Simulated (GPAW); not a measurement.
# Work function of 1T-SnI2 monolayer at several levels, part 2 of 2

How far do functional and basis move the work function of 1T-SnI2 monolayer? Where a layer proves gapped, the work function hangs on where the smearing puts the Fermi level, and the band edges take its place.

GPAW 26.7.0; GPAW, PAW setups; layer in a repeated cell with vacuum, relaxation of atoms and in-plane cell (the session's first sound run).

So far, upper work function (eV): step 3 (the slab's potential, PBE, GPAW) 4.88; step 4 (self-consistent run: xc = "vdW-DF2", GPAW, PAW setups, GPAW) 5.22; step 5 (OptPBE vdW: xc = "optPBE-vdW", GPAW, PAW setups, GPAW) 5.06; step 6 (self-consistent run: xc = "revPBE") 4.74; step 7 (self-consistent run: xc = "RPBE") 4.73.

### 8. Self-consistent run: xc = "LDA"

Level of this step: GPAW, PAW setups; slab in vacuum (GPAW).

The same geometry under LDA, to see how far the functional moves the levels against the vacuum.

run.py

```python
import json
import numpy as np
from ase import Atoms
from gpaw import GPAW, PW

slab = Atoms(
    ['I', 'Sn', 'I'],
    positions=[
        [2.28119, 1.31705, 9.00000],
        [0.00000, 0.00000, 10.85445],
        [-0.00000, 2.63409, 12.70888]],
    cell=[[4.56238, 0.0, 0.0], [-2.28119, 3.95114, 0.0], [0.0, 0.0, 21.7089]],
    pbc=[True, True, False])

slab.calc = GPAW(mode=PW(400), xc='LDA', kpts={'size': (9, 9, 1), 'gamma': True},
                 occupations={'name': 'fermi-dirac', 'width': 0.05}, nbands='200%',
                 convergence={'density': 1e-05}, maxiter=200,
                 poissonsolver={'dipolelayer': 'xy'},
                 symmetry={'tolerance': 1e-3}, txt='slab.txt')
result = {}
energy = slab.get_potential_energy()
fermi = slab.calc.get_fermi_level()
v = slab.calc.get_electrostatic_potential().mean((0, 1)) - fermi
n = slab.calc.get_pseudo_density().mean((0, 1))
L = slab.cell[2, 2]
z = np.arange(len(v)) * L / len(v)
low, high = slab.positions[:, 2].min(), slab.positions[:, 2].max()
below, above = np.interp([low - 6.8, high + 6.8], z, v)
slopes = [np.interp(x, z, np.gradient(v, z)) for x in (low - 6.8, high + 6.8)]
eps = np.array([[slab.calc.get_eigenvalues(k, s) for k in range(len(slab.calc.get_ibz_k_points()))]
                for s in range(slab.calc.get_number_of_spins())]) - fermi
top, bottom = eps[eps < 0].max(), eps[eps > 0].min()
dipole = slab.get_dipole_moment()[2]
print(f'energy {energy:.4f} eV, Fermi level {fermi:.4f} eV, dipole {dipole:.5f} e A')
print(f'potential 6.8 A off the faces, from the Fermi level: lower {below:.4f} eV, upper {above:.4f} eV')
print(f'slope of the potential there: lower {slopes[0]:.5f}, upper {slopes[1]:.5f} eV/A')
print(f'nearest levels on the mesh: {top:.4f} and {bottom:.4f} eV')
print('magnetic moment', round(slab.get_magnetic_moment(), 3))
result.update(energy=energy, fermi=fermi, dipole=dipole, below=below, above=above, slopes=slopes, edges=[top, bottom],
              z=z.tolist(), v=v.tolist(), n=n.tolist(), positions=slab.positions.tolist(),
              forces=slab.get_forces(apply_constraint=False).tolist(), moments=slab.get_magnetic_moments().tolist())
json.dump(result, open('result.json', 'w'))
```

Run with:

```console
> OMP_NUM_THREADS=1 OPENBLAS_NUM_THREADS=1 python run.py
```

Log:

```text
energy -9.7871 eV, Fermi level -2.5358 eV, dipole -0.00002 e A
potential 6.8 A off the faces, from the Fermi level: lower 5.2131 eV, upper 5.2151 eV
slope of the potential there: lower -0.00004, upper 0.00004 eV/A
nearest levels on the mesh: -1.0279 and 0.9069 eV
magnetic moment 0.0
```

Elapsed: 24 s, on 1 thread of INTEL XEON PLATINUM 8581C at 2.10GHz (Emerald Rapids), shared host; peak memory 0.25 GiB.

Numbers from this step:

| Item | Value |
| --- | --- |
| dipole along the normal | -1.73e-5 e·Å |
| levels nearest the Fermi level on the mesh | -1.028, 0.9069 eV from the Fermi level |
| upper work function | 5.215 eV |
| lower work function | 5.213 eV |
| upper ionisation energy | 6.243 eV |

Electrostatic potential energy of an electron (without an applied field's), less the Fermi level, planar mean against z:

| z (Å) | electrostatic potential energy of an electron (without an applied field's), less the Fermi level, planar mean (eV) |
| --- | --- |
| 0.0 | 5.21 |
| 0.5 | 5.21 |
| 1.0 | 5.21 |
| 1.5 | 5.21 |
| 2.0 | 5.21 |
| 2.5 | 5.21 |
| 3.0 | 5.21 |
| 3.5 | 5.21 |
| 4.0 | 5.21 |
| 4.5 | 5.21 |
| 5.0 | 5.21 |
| 5.5 | 5.21 |
| 6.0 | 5.21 |
| 6.5 | 5.19 |
| 7.0 | 5.10 |
| 7.5 | 4.68 |
| 8.0 | 2.92 |
| 8.5 | -3.35 |
| 9.0 | -11.1 |
| 9.5 | -4.56 |
| 10.0 | -1.05 |
| 10.5 | -5.96 |
| 11.0 | -8.51 |
| 11.5 | -2.26 |
| 12.0 | -1.94 |
| 12.5 | -9.54 |
| 13.0 | -7.57 |
| 13.5 | 1.10 |
| 14.0 | 4.23 |
| 14.5 | 4.99 |
| 15.0 | 5.17 |
| 15.5 | 5.20 |
| 16.0 | 5.21 |
| 16.5 | 5.21 |
| 17.0 | 5.21 |
| 17.5 | 5.21 |
| 18.0 | 5.22 |
| 18.5 | 5.22 |
| 19.0 | 5.22 |
| 19.5 | 5.22 |
| 20.0 | 5.22 |
| 20.5 | 5.22 |
| 21.0 | 5.22 |
| 21.5 | 5.21 |

The highest filled level lies 1.03 eV under the Fermi level, so the ionisation energy from the upper face is 5.215 + 1.03 = 6.243 eV, against 5.994 eV in the base run.

### 9. Real-space grid: mode = "fd"

A real-space grid is a second complete basis, so it checks the plane-wave result.

Changes to run.py since step 8:

```diff
@@ -3,3 +3,3 @@
 from ase import Atoms
-from gpaw import GPAW, PW
+from gpaw import GPAW
 
@@ -14,3 +14,3 @@
 
-slab.calc = GPAW(mode=PW(400), xc='LDA', kpts={'size': (9, 9, 1), 'gamma': True},
+slab.calc = GPAW(mode='fd', h=0.18, xc='PBE', kpts={'size': (9, 9, 1), 'gamma': True},
                  occupations={'name': 'fermi-dirac', 'width': 0.05}, nbands='200%',
```

Log:

```text
energy -8.6769 eV, Fermi level -4.8988 eV, dipole -0.00022 e A
potential 6.8 A off the faces, from the Fermi level: lower 4.8978 eV, upper 4.8998 eV
slope of the potential there: lower -0.00000, upper 0.00000 eV/A
nearest levels on the mesh: -1.0916 and 0.9633 eV
magnetic moment 0.0
```

It took 79 s on 1 thread; peak memory 0.62 GiB.

This step gave:

| Property | Result |
| --- | --- |
| dipole along the normal | -2.22e-4 e·Å |
| levels nearest the Fermi level on the mesh | -1.092, 0.9633 eV from the Fermi level |
| upper work function | 4.900 eV |
| lower work function | 4.898 eV |
| upper ionisation energy | 5.991 eV |

The highest filled level lies 1.09 eV under the Fermi level, so the ionisation energy from the upper face is 4.900 + 1.09 = 5.991 eV, against 5.994 eV in the base run.

### 10. Atomic orbitals: mode = "lcao"

Atom-centred orbitals end a few angstrom from the surface, which tests how much the density's tail matters.

Changes to run.py since step 9:

```diff
@@ -14,4 +14,4 @@
 
-slab.calc = GPAW(mode='fd', h=0.18, xc='PBE', kpts={'size': (9, 9, 1), 'gamma': True},
-                 occupations={'name': 'fermi-dirac', 'width': 0.05}, nbands='200%',
+slab.calc = GPAW(mode='lcao', basis='dzp', h=0.18, xc='PBE', kpts={'size': (9, 9, 1), 'gamma': True},
+                 occupations={'name': 'fermi-dirac', 'width': 0.05}, nbands='120%',
                  convergence={'density': 1e-05}, maxiter=200,
```

Log:

```text
energy -7.7087 eV, Fermi level -4.5948 eV, dipole -0.00022 e A
potential 6.8 A off the faces, from the Fermi level: lower 4.5938 eV, upper 4.5958 eV
slope of the potential there: lower 0.00000, upper 0.00000 eV/A
nearest levels on the mesh: -1.1533 and 0.9664 eV
magnetic moment 0.0
```

Elapsed: 15 s, on 1 thread; peak memory 0.28 GiB.

Numbers from this step:

```
levels nearest the Fermi level on the mesh : -1.153, 0.9664 eV from the Fermi level
upper work function                        : 4.596 eV
lower work function                        : 4.594 eV
upper ionisation energy                    : 5.749 eV
```

The highest filled level lies 1.15 eV under the Fermi level, so the ionisation energy from the upper face is 4.596 + 1.15 = 5.749 eV, against 5.994 eV in the base run.

### 11. All levels side by side

Times are for 1 thread of INTEL XEON PLATINUM 8581C at 2.10GHz (Emerald Rapids), shared host. The series side by side:

| no. | run | upper ionisation energy (eV) | time | memory (GiB) |
| --- | --- | --- | --- | --- |
| 1 | pw | 5.994 | 25 s | 0.27 |
| 2 | vdW DF2 | 6.357 | 39 s | 0.57 |
| 3 | optPBE vdW | 6.205 | 39 s | 0.57 |
| 4 | revPBE | 5.909 | 27 s | 0.28 |
| 5 | RPBE | 5.911 | 28 s | 0.28 |
| 6 | LDA | 6.243 | 24 s | 0.25 |
| 7 | fd | 5.991 | 79 s | 0.62 |
| 8 | lcao | 5.749 | 15 s | 0.28 |

### 12. Side by side

Results and costs are gathered.

This step: comparison of work functions, dipole and cost (GPAW 26.7.0).

Ladder, by row:

| step | code | work function, upper (eV) | work function, lower (eV) | dipole (e Å) | wall time (s) | peak memory (GiB) | threads |
| --- | --- | --- | --- | --- | --- | --- | --- |
| pw | GPAW | 4.883 | 4.881 | -1.97e-5 | 25.36 | 0.27 | 1 |
| vdW-DF2 | GPAW | 5.222 | 5.221 | -2.03e-5 | 39.25 | 0.57 | 1 |
| optPBE-vdW | GPAW | 5.065 | 5.063 | -2.02e-5 | 39.06 | 0.57 | 1 |
| revPBE | GPAW | 4.736 | 4.734 | -2.02e-5 | 26.65 | 0.28 | 1 |
| RPBE | GPAW | 4.732 | 4.73 | -2.04e-5 | 27.55 | 0.28 | 1 |
| LDA | GPAW | 5.215 | 5.213 | -1.73e-5 | 24.45 | 0.25 | 1 |
| fd | GPAW | 4.9 | 4.898 | -2.22e-4 | 79.32 | 0.62 | 1 |
| lcao | GPAW | 4.596 | 4.594 | -2.22e-4 | 14.87 | 0.28 | 1 |

### 13. A changed run

One more run, with changed settings.

This step: GPAW, PAW setups; slab in vacuum (GPAW 26.7.0).

Changes to run.py since step 10:

```diff
@@ -3,3 +3,3 @@
 from ase import Atoms
-from gpaw import GPAW
+from gpaw import GPAW, PW
 
@@ -12,7 +12,7 @@
     cell=[[4.56238, 0.0, 0.0], [-2.28119, 3.95114, 0.0], [0.0, 0.0, 21.7089]],
-    pbc=[True, True, False])
+    pbc=[True, True, True])
 
-slab.calc = GPAW(mode='lcao', basis='dzp', h=0.18, xc='PBE', kpts={'size': (9, 9, 1), 'gamma': True},
-                 occupations={'name': 'fermi-dirac', 'width': 0.05}, nbands='120%',
-                 convergence={'density': 1e-05}, maxiter=200,
+slab.calc = GPAW(mode=PW(400), xc='PBE', kpts={'size': (9, 9, 1), 'gamma': True},
+                 occupations={'name': 'fermi-dirac', 'width': 0.05}, nbands='200%',
+                 convergence={'density': 1e-05}, maxiter=100,
                  poissonsolver={'dipolelayer': 'xy'},
```

Log:

```text
AssertionError
```

It took 0.88 s on 1 thread; peak memory 0.16 GiB.

The input was rejected at the start.

The fault put into the input: a dipole layer in a cell that repeats along the normal (pbc_z = true).

### 14. What came out

```json
{
  "work function, both faces (Fermi level placed in the gap by the smearing)": "4.88 eV",
  "ionisation energy from the upper face (highest filled level on the mesh)": "5.99 eV",
  "electron affinity from the upper face (lowest empty Kohn-Sham level on the mesh)": "3.94 eV",
  "dipole along the normal": "-2.0e-5 e Å, near the numerical noise"
}
```

With plane waves and PBE the ionisation energy from the upper face is 5.99 eV and the Kohn-Sham electron affinity 3.94 eV. The levels nearest the Fermi level on the mesh lie 2.06 eV apart, so the slab is gapped there: the smearing puts the Fermi level inside the gap, and from either face the ionisation energy is the work function plus 1.1 eV. Both are Kohn-Sham levels on the mesh, and semilocal gaps are too small, so the affinity tends to come out too large and the ionisation energy too small. Work functions of a gapped slab move with the place of the Fermi level in the gap; over the runs without a planted fault the highest filled level on the mesh lies 5.75 (lcao) to 6.36 eV (vdW-DF2) under the upper vacuum level. With elements this heavy, spin-orbit coupling can move band edges by tenths of an eV. The layer's cell and atoms come from the relaxation; spin-orbit coupling and temperature are left out.

[Logs are printed without paths, hosts, clocks, repeated set-up lines and the standing remarks that a program may print on its own settings, such as how far it seeks lower states.]

[Hosts, paths, dates, database ids (printed as entryN), source tags and the programs' standing remarks are cut or masked in the printed files.]
